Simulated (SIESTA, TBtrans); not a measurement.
# Transport through 9 atomic layers of AlAs(001), As-terminated, between Au(100) leads (relaxed at zero bias, lead layers held)

Aim: how much does the transmission of 9 atomic layers of AlAs(001), As-terminated, between Au(100) leads (relaxed at zero bias, lead layers held) hang on the level of theory, and what does each level cost? The current runs along the third cell vector; the first and last atoms are layers of the leads.

Calculated with SIESTA 5.4.2 and TBtrans 5.4.2; PBE, numerical atomic orbitals (DZP), PseudoDojo norm-conserving files converted to PSML; other levels are named step by step, in the first sound run; inputs show where later runs differ.

## Step 1: Starting point

The cell holds 35 atoms: 26 Au, 5 As and 4 Al. Cell: a = 4.170 Å, b = 4.170 Å, c = 39.385 Å, α = 90.0°, β = 90.0°, γ = 90.0°. Regions: left electrode layer, 8 atoms (8 Au); scattering region, 19 atoms (10 Au, 5 As and 4 Al); right electrode layer, 8 atoms (8 Au). The structure's axis is c.

## Step 2: Relaxation with the leads held

The cell was put together by a script, and a conductance hangs on how the channel binds, so the channel relaxes first, in a cell of fixed length. The input lists the atoms that are held; the electrode layers are among them, since they must match the electrode run.

Contents of RELAX.fdf:

```
SystemLabel RELAX
NumberOfAtoms 35
NumberOfSpecies 3
%block ChemicalSpeciesLabel
  1 79 Au
  2 33 As
  3 13 Al
%endblock ChemicalSpeciesLabel
LatticeConstant 1.0 Ang
%block LatticeVectors
  4.170000 0.000000 0.000000
  0.000000 4.170000 0.000000
  0.000000 0.000000 39.384954
%endblock LatticeVectors
AtomicCoordinatesFormat Ang
%block AtomicCoordinatesAndAtomicSpecies
  0.000000 0.000000 1.042500 1
  2.085000 2.085000 1.042500 1
  2.085000 0.000000 3.127500 1
  0.000000 2.085000 3.127500 1
  0.000000 0.000000 5.212500 1
  2.085000 2.085000 5.212500 1
  2.085000 0.000000 7.297500 1
  0.000000 2.085000 7.297500 1
  0.000000 0.000000 9.382500 1
  2.085000 2.085000 9.382500 1
  2.085000 0.000000 11.467500 1
  0.000000 2.085000 11.467500 1
  0.000000 0.000000 13.070521 2
  2.085000 0.000000 14.465385 3
  2.085000 2.085000 15.860249 2
  0.000000 2.085000 17.255113 3
  0.000000 0.000000 18.649977 2
  2.085000 0.000000 20.044841 3
  2.085000 2.085000 21.439705 2
  0.000000 2.085000 22.834569 3
  0.000000 0.000000 24.229434 2
  2.085000 0.000000 25.832454 1
  0.000000 2.085000 25.832454 1
  0.000000 0.000000 27.917454 1
  2.085000 2.085000 27.917454 1
  2.085000 0.000000 30.002454 1
  0.000000 2.085000 30.002454 1
  0.000000 0.000000 32.087454 1
  2.085000 2.085000 32.087454 1
  2.085000 0.000000 34.172454 1
  0.000000 2.085000 34.172454 1
  0.000000 0.000000 36.257454 1
  2.085000 2.085000 36.257454 1
  2.085000 0.000000 38.342454 1
  0.000000 2.085000 38.342454 1
%endblock AtomicCoordinatesAndAtomicSpecies
XC.Functional GGA
XC.Authors PBE
PAO.BasisSize DZP
PAO.EnergyShift 0.01 Ry
PAO.SplitNorm 0.15
Mesh.Cutoff 200 Ry
ElectronicTemperature 1200 K
Spin non-polarized
MaxSCFIterations 100
SCF.MustConverge false
SCF.DM.Tolerance 0.001
SCF.H.Tolerance 0.01 eV
SCF.Mixer.Method Pulay
SCF.Mixer.Weight 0.1
SCF.Mixer.History 8
WriteMullikenPop 1
%block kgrid.MonkhorstPack
  3 0 0 0.0
  0 3 0 0.0
  0 0 1 0.0
%endblock kgrid.MonkhorstPack
MD.TypeOfRun Broyden
MD.Steps 14
MD.MaxForceTol 0.1 eV/Ang
MD.MaxDispl 0.15 Ang
Geometry.Must.Converge false
WriteForces true
WriteMDXmol true
%block Geometry.Constraints
  atom [1 -- 8]
  atom [28 -- 35]
%endblock Geometry.Constraints
```

On the command line:

```sh
> OMP_NUM_THREADS=1 mpirun -n 4 siesta RELAX.fdf > relax.out
```

The program printed:

```text
[set-up: chosen lines alone; mixer, timer, moment and ruler lines and repeats of a warning are left out throughout]
                           *  WELCOME TO SIESTA  *
reinit: Reading from file RELAX.fdf
reinit: System Label: RELAX
Semicore shell(s) with  8 electrons included in the valence for Au
Semicore shell(s) with 10 electrons included in the valence for As
%block PAO.Basis                 # Define Basis set
# WARNING: This information might be incomplete!
Au                    5                    # Species label, number of l-shells
 n=5   0   1                         # n, l, Nzeta
   2.437
   1.000
 n=6   0   2                         # n, l, Nzeta
   6.130      4.444
   1.000      1.000
 n=5   1   1                         # n, l, Nzeta
   2.867
   1.000
 n=6   1   1                         # n, l, Nzeta
   6.130
   1.000
 n=5   2   2                         # n, l, Nzeta
   4.668      3.122
   1.000      1.000
As                    4                    # Species label, number of l-shells
 n=4   0   2                         # n, l, Nzeta
   4.878      3.442
   1.000      1.000
 n=4   1   2                         # n, l, Nzeta
   6.330      4.543
   1.000      1.000
 n=3   2   1                         # n, l, Nzeta
   2.547
   1.000
 n=4   2   1                         # n, l, Nzeta
   6.330
   1.000
Al                    2                    # Species label, number of l-shells
 n=3   0   2                         # n, l, Nzeta
   6.130      4.449
   1.000      1.000
 n=3   1   2 P   1                   # n, l, Nzeta, Polarization, NzetaPol
   7.969      5.883
   1.000      1.000
%endblock PAO.Basis
siesta: System type = bulk
initatomlists: Number of atoms, orbitals, and projectors:     35   636   812
redata: Spin configuration                          = none
redata: Mesh Cutoff                                 =   200.0000 Ry
redata: Max. number of SCF Iter                     =      100
Total number of electrons:   581.000000
siesta: k-grid: Number of k-points = 5
  [ 1 -- 8 ]
  [ 28 -- 35 ]
                        Begin Broyden opt. move =      0
Attempting to read DM from file... Failed...
InitMesh: MESH = 36 x 36 x 360 = 466560
InitMesh: Mesh cutoff (required, used) =   200.000   205.985 Ry
[...]
iscf     Eharris(eV)        E_KS(eV)     FreeEng(eV)     dDmax    Ef(eV) dHmax(eV)
   scf:    1  -111319.592818  -116765.267470  -116766.280477  1.681808 -0.162901355.521116
   scf:    2   476058.870195    66715.501591    66715.253749 27.047286 -3.748491**********
   scf:    3  -115669.806049  -115713.664500  -115714.707646 27.487624 -0.665543296.108456
   scf:    4  -119395.227274  -119358.258536  -119358.811845  8.623518 -1.415761 64.188321
   scf:    5  -119488.139812  -119447.207992  -119447.819688  0.541918 -1.524581 29.817554
   scf:    6  -119377.890813  -119437.873780  -119438.390394  0.277980 -1.587540 44.485561
   scf:    7  -119478.669993  -119479.430637  -119479.962676  0.167668 -1.611517  9.851077
   scf:    8  -119497.164388  -119491.646981  -119492.167251  0.231436 -1.766479  8.354390
   scf:    9  -119491.433199  -119492.699902  -119493.207048  0.160016 -1.936864 10.813541
   scf:   10  -119495.204439  -119494.337013  -119494.835239  0.057765 -1.985539  8.043815
   scf:   11  -119495.968422  -119495.525572  -119496.011959  0.029396 -2.053393  1.998255
   scf:   12  -119495.624655  -119495.592046  -119496.079071  0.009728 -2.078340  0.802806
[... 71 or more further cycles, with the geometry moves between them ...]
   scf:    9  -119495.976289  -119495.976269  -119496.461895  0.000260 -2.173126  0.008096
SCF Convergence by DM+H criterion
max |DM_out - DM_in|         :     0.0002603205
max |H_out - H_in|      (eV) :     0.0080962913
SCF cycle converged after 9 iterations
[...]
siesta: E_KS(eV) =          -119495.9763
[...]
Max    0.107578    constrained
[...]
Begin Broyden opt. move =      6
[...]
InitMesh: MESH = 36 x 36 x 360 = 466560
InitMesh: Mesh cutoff (required, used) =   200.000   205.985 Ry
[...]
iscf     Eharris(eV)        E_KS(eV)     FreeEng(eV)     dDmax    Ef(eV) dHmax(eV)
   scf:    1  -119491.322669  -119494.474206  -119494.967393  0.066115 -2.167743  8.416491
   scf:    2   -17449.907325   -85538.958461   -85539.775775 14.887822 -0.521646**********
   scf:    3  -119530.093343  -119477.646912  -119478.102773 14.776809 -2.195865 29.320575
   scf:    4  -119494.859695  -119495.299417  -119495.781542  0.135473 -2.166297  4.729971
   scf:    5  -119495.977557  -119495.941559  -119496.424297  0.039155 -2.172296  1.363487
   scf:    6  -119495.962155  -119495.972511  -119496.455647  0.012685 -2.174077  0.723384
   scf:    7  -119495.983892  -119495.982748  -119496.466085  0.004721 -2.173149  0.232237
   scf:    8  -119495.983861  -119495.984109  -119496.467256  0.002474 -2.173449  0.083829
   scf:    9  -119495.984533  -119495.984449  -119496.467554  0.001006 -2.173481  0.032108
   scf:   10  -119495.984240  -119495.984366  -119496.467605  0.000435 -2.173475  0.022976
   scf:   11  -119495.984346  -119495.984362  -119496.467637  0.000205 -2.173508  0.009093
SCF Convergence by DM+H criterion
max |DM_out - DM_in|         :     0.0002051849
max |H_out - H_in|      (eV) :     0.0090928076
SCF cycle converged after 11 iterations
[...]
siesta: E_KS(eV) =          -119495.9844
[...]
Max    0.083055    constrained
[...]
outcoor: Relaxed atomic coordinates (Ang):
[...]
siesta: Final energy (eV):
siesta:  Band Struct. =  -18805.857339
siesta:       Kinetic =   40524.787500
siesta:       Hartree =  188539.476742
siesta:         Edftu =       0.000000
siesta:       Eso     =       0.000000
siesta:    Ext. field =       0.000000
siesta:         Exch. =  -20516.830072
siesta:         Corr. =   -1252.998449
siesta:     Bulk bias =       0.000000
siesta:   Exch.-corr. =  -21769.828521
siesta:  Ion-electron = -420890.526850
siesta:       Ion-ion =   94100.106767
siesta:       Ekinion =       0.000000
siesta: D3 dispersion =       0.000000
siesta:         Total = -119495.984362
siesta:         Fermi =      -2.173508
[...]
WARNING: BASIS_ENTHALPY and BASIS_HARRIS_ENTHALPY files are deprecated. They will be removed in future releases.
[...]
Job completed
Job completed
```

The job ended after 4.9 min (4 MPI ranks of Arm Neoverse V1, shared host; peak memory 1 GiB).

Relaxation path:

```csv
step,energy less that of the first step (eV)
1,0.0000
2,-0.0990
3,-0.2626
4,-0.3220
5,-0.3532
6,-0.3639
```

The atoms that moved most (Å):

```csv
atom,dx,dy,dz,length
Au23,0.000,0.000,0.206,0.206
Au11,0.000,0.000,-0.204,0.204
As13,0.000,0.000,0.106,0.106
As21,0.000,0.000,-0.106,0.106
Au25,0.000,0.000,0.087,0.087
Au12,0.000,0.000,0.079,0.079
Au22,0.000,0.000,-0.077,0.077
Au10,0.000,0.000,-0.071,0.071
```

The relaxed structure:

```cif
data_structure
_symmetry_space_group_name_H-M 'P 1'
_symmetry_Int_Tables_number 1
_cell_length_a 4.1700
_cell_length_b 4.1700
_cell_length_c 39.3850
_cell_angle_alpha 90.000
_cell_angle_beta 90.000
_cell_angle_gamma 90.000
_cell_volume 684.86
loop_
_atom_site_label
_atom_site_type_symbol
_atom_site_fract_x
_atom_site_fract_y
_atom_site_fract_z
_atom_site_occupancy
Au1 Au 0.00000 0.00000 0.02647 1
Au2 Au 0.50000 0.50000 0.02647 1
Au3 Au 0.50000 0.00000 0.07941 1
Au4 Au 0.00000 0.50000 0.07941 1
Au5 Au 0.00000 0.00000 0.13235 1
Au6 Au 0.50000 0.50000 0.13235 1
Au7 Au 0.50000 0.00000 0.18529 1
Au8 Au 0.00000 0.50000 0.18529 1
Au9 Au 0.00000 0.00000 0.23705 1
Au10 Au 0.50000 0.50000 0.23643 1
Au11 Au 0.50000 0.00000 0.28598 1
Au12 Au 0.00000 0.50000 0.29318 1
As13 As 0.00000 0.00000 0.33457 1
Al14 Al 0.50000 0.00000 0.36872 1
As15 As 0.50000 0.50000 0.40334 1
Al16 Al 0.00000 0.50000 0.43845 1
As17 As 0.00000 0.00000 0.47352 1
Al18 Al 0.50000 0.00000 0.50859 1
As19 As 0.50000 0.50000 0.54373 1
Al20 Al 0.00000 0.50000 0.57834 1
As21 As 0.00000 0.00000 0.61250 1
Au22 Au 0.50000 0.00000 0.65394 1
Au23 Au 0.00000 0.50000 0.66112 1
Au24 Au 0.00000 0.00000 0.71033 1
Au25 Au 0.50000 0.50000 0.71103 1
Au26 Au 0.50000 0.00000 0.76276 1
Au27 Au 0.00000 0.50000 0.76282 1
Au28 Au 0.00000 0.00000 0.81471 1
Au29 Au 0.50000 0.50000 0.81471 1
Au30 Au 0.50000 0.00000 0.86765 1
Au31 Au 0.00000 0.50000 0.86765 1
Au32 Au 0.00000 0.00000 0.92059 1
Au33 Au 0.50000 0.50000 0.92059 1
Au34 Au 0.50000 0.00000 0.97353 1
Au35 Au 0.00000 0.50000 0.97353 1
```

Numbers from this step:

| Property | Result |
| --- | --- |
| free energy | -119496.4676 eV |
| Fermi energy | -2.174 eV |
| orbitals | 636 |
| largest force component on a free atom | 0.08306 eV/Å |
| geometry steps | 7 |

The path lists 6 of the run's 7 geometries; the energy of the last one is missing from the table. From the first geometry to the last the energy changes by -0.372 eV.

## Step 3: Bulk run of the lead

This step: PBE, numerical atomic orbitals (DZP), PseudoDojo norm-conserving files converted to PSML; periodic bulk run (SIESTA 5.4.2).

System of this step: principal layer of the lead. The cell holds 8 atoms: 8 Au. Its edges and angles: a = 4.170 Å, b = 4.170 Å, c = 8.340 Å, α = 90.0°, β = 90.0°, γ = 90.0°. The structure's axis is c.

First the electrode alone: a periodic run of one principal layer, saved for the self-energies. Its Fermi level is the reference for all that follows.

Contents of ELEC.fdf:

```
SystemLabel ELEC
NumberOfAtoms 8
NumberOfSpecies 3
%block ChemicalSpeciesLabel
  1 79 Au
  2 33 As
  3 13 Al
%endblock ChemicalSpeciesLabel
LatticeConstant 1.0 Ang
%block LatticeVectors
  4.170000 0.000000 0.000000
  0.000000 4.170000 0.000000
  0.000000 0.000000 8.340000
%endblock LatticeVectors
AtomicCoordinatesFormat Ang
%block AtomicCoordinatesAndAtomicSpecies
  0.000000 0.000000 1.042500 1
  2.085000 2.085000 1.042500 1
  2.085000 0.000000 3.127500 1
  0.000000 2.085000 3.127500 1
  0.000000 0.000000 5.212500 1
  2.085000 2.085000 5.212500 1
  2.085000 0.000000 7.297500 1
  0.000000 2.085000 7.297500 1
%endblock AtomicCoordinatesAndAtomicSpecies
XC.Functional GGA
XC.Authors PBE
PAO.BasisSize DZP
PAO.EnergyShift 0.01 Ry
PAO.SplitNorm 0.15
Mesh.Cutoff 300 Ry
ElectronicTemperature 300 K
Spin non-polarized
MaxSCFIterations 200
SCF.MustConverge true
SCF.DM.Tolerance 0.0001
SCF.H.Tolerance 0.001 eV
SCF.Mixer.Method Pulay
SCF.Mixer.Weight 0.05
SCF.Mixer.History 10
WriteMullikenPop 1
%block kgrid.MonkhorstPack
  6 0 0 0.0
  0 6 0 0.0
  0 0 12 0.0
%endblock kgrid.MonkhorstPack
Diag.ParallelOverK true
TS.HS.Save true
TS.DE.Save true
```

On the command line:

```sh
> OMP_NUM_THREADS=1 mpirun -n 4 siesta ELEC.fdf > periodic.lead.out
```

The program printed:

```text
[set-up: chosen lines alone; mixer, timer, moment and ruler lines and repeats of a warning are left out throughout]
                           *  WELCOME TO SIESTA  *
reinit: Reading from file ELEC.fdf
reinit: System Label: ELEC
Semicore shell(s) with  8 electrons included in the valence for Au
Semicore shell(s) with 10 electrons included in the valence for As
%block PAO.Basis                 # Define Basis set
# WARNING: This information might be incomplete!
Au                    5                    # Species label, number of l-shells
 n=5   0   1                         # n, l, Nzeta
   2.437
   1.000
 n=6   0   2                         # n, l, Nzeta
   6.130      4.444
   1.000      1.000
 n=5   1   1                         # n, l, Nzeta
   2.867
   1.000
 n=6   1   1                         # n, l, Nzeta
   6.130
   1.000
 n=5   2   2                         # n, l, Nzeta
   4.668      3.122
   1.000      1.000
As                    4                    # Species label, number of l-shells
 n=4   0   2                         # n, l, Nzeta
   4.878      3.442
   1.000      1.000
 n=4   1   2                         # n, l, Nzeta
   6.330      4.543
   1.000      1.000
 n=3   2   1                         # n, l, Nzeta
   2.547
   1.000
 n=4   2   1                         # n, l, Nzeta
   6.330
   1.000
Al                    2                    # Species label, number of l-shells
 n=3   0   2                         # n, l, Nzeta
   6.130      4.449
   1.000      1.000
 n=3   1   2 P   1                   # n, l, Nzeta, Polarization, NzetaPol
   7.969      5.883
   1.000      1.000
%endblock PAO.Basis
siesta: System type = bulk
initatomlists: Number of atoms, orbitals, and projectors:      8   152   200
redata: Spin configuration                          = none
redata: Mesh Cutoff                                 =   300.0000 Ry
redata: Max. number of SCF Iter                     =      200
Total number of electrons:   152.000000
siesta: k-grid: Number of k-points = 240
Attempting to read DM from file... Failed...
InitMesh: MESH = 48 x 48 x 90 = 207360
InitMesh: Mesh cutoff (required, used) =   300.000   321.851 Ry
[...]
iscf     Eharris(eV)        E_KS(eV)     FreeEng(eV)     dDmax    Ef(eV) dHmax(eV)
   scf:    1   -32185.910798   -32225.055074   -32225.065596  1.796731  0.693016 11.990292
   scf:    2   -32236.641173   -32230.953244   -32230.963551  0.103014  0.419524 10.613905
   scf:    3   -32260.927681   -32251.847213   -32251.854933  0.662901 -1.443272  0.136670
   scf:    4   -32251.781225   -32251.820534   -32251.828362  0.018868 -1.514937  0.263518
   scf:    5   -32251.868657   -32251.850413   -32251.858054  0.016492 -1.559256  0.049754
   scf:    6   -32251.846700   -32251.849534   -32251.857133  0.007368 -1.545263  0.079564
   scf:    7   -32251.851424   -32251.850924   -32251.858540  0.005021 -1.556453  0.006072
mix: Pulay -- inversion failed, > SVD [rank/size] 4 / 6
   scf:    8   -32251.850933   -32251.850933   -32251.858547  0.000454 -1.555685  0.001430
   scf:    9   -32251.850932   -32251.850932   -32251.858547  0.000003 -1.555665  0.001424
   scf:   10   -32251.850932   -32251.850932   -32251.858547  0.000007 -1.555657  0.001343
   scf:   11   -32251.850933   -32251.850932   -32251.858547  0.000006 -1.555649  0.001265
   scf:   12   -32251.850932   -32251.850932   -32251.858548  0.000097 -1.555519  0.000104
SCF Convergence by DM+H criterion
max |DM_out - DM_in|         :     0.0000974669
max |H_out - H_in|      (eV) :     0.0001039716
SCF cycle converged after 12 iterations
[...]
siesta: E_KS(eV) =           -32251.8509
[...]
Max    0.027535    constrained
[...]
siesta: Final energy (eV):
siesta:  Band Struct. =   -5007.516818
siesta:       Kinetic =    9241.665178
siesta:       Hartree =    5919.500859
siesta:         Edftu =       0.000000
siesta:       Eso     =       0.000000
siesta:    Ext. field =       0.000000
siesta:         Exch. =   -5336.336898
siesta:         Corr. =    -329.981047
siesta:     Bulk bias =       0.000000
siesta:   Exch.-corr. =   -5666.317945
siesta:  Ion-electron =  -22022.385210
siesta:       Ion-ion =  -19724.313815
siesta:       Ekinion =       0.000000
siesta: D3 dispersion =       0.000000
siesta:         Total =  -32251.850932
siesta:         Fermi =      -1.555519
[...]
WARNING: BASIS_ENTHALPY and BASIS_HARRIS_ENTHALPY files are deprecated. They will be removed in future releases.
[...]
Mulliken Atomic Populations:
Atom #   charge [q] valence [e]  Species
     1     0.000000   19.000000  Au
     2     0.000000   19.000000  Au
     3    -0.000000   19.000000  Au
     4     0.000000   19.000000  Au
     5    -0.000000   19.000000  Au
     6     0.000000   19.000000  Au
     7    -0.000000   19.000000  Au
     8    -0.000000   19.000000  Au
--------------------
 Total    -0.000000
[...]
Job completed
Job completed
```

The job ended after 21 s (4 MPI ranks; peak memory 0.78 GiB).

Numbers from this step:

```yaml
free_energy: -32251.8585 eV
fermi_energy: -1.556 eV
orbitals: 152
largest_coupling_past_the_next_principal_layer: 0 eV
```

SIESTA lists orbital radii in bohr. The longest on the lead's atoms, 6.13 bohr, is 3.24 Å, so two such orbitals overlap up to 6.49 Å; the nearest atoms of layers two apart are 10.63 Å apart. The projectors of the pseudopotentials let the Hamiltonian reach a little farther than the overlap.

The open system couples each principal layer to its neighbours alone. The stored Hamiltonian has no element past the next layer.

(Continued in part 2 of 3.)

[Logs are printed without paths, hosts, clocks, repeated set-up lines and the standing remarks that a program may print on its own settings, such as how far it seeks lower states.]

[Hosts, paths, dates, database ids (printed as entryN), source tags and the programs' standing remarks are cut or masked in the printed files.]

[The hand estimate by Mott's formula is printed only where it lies within 25 % of the full integral.]
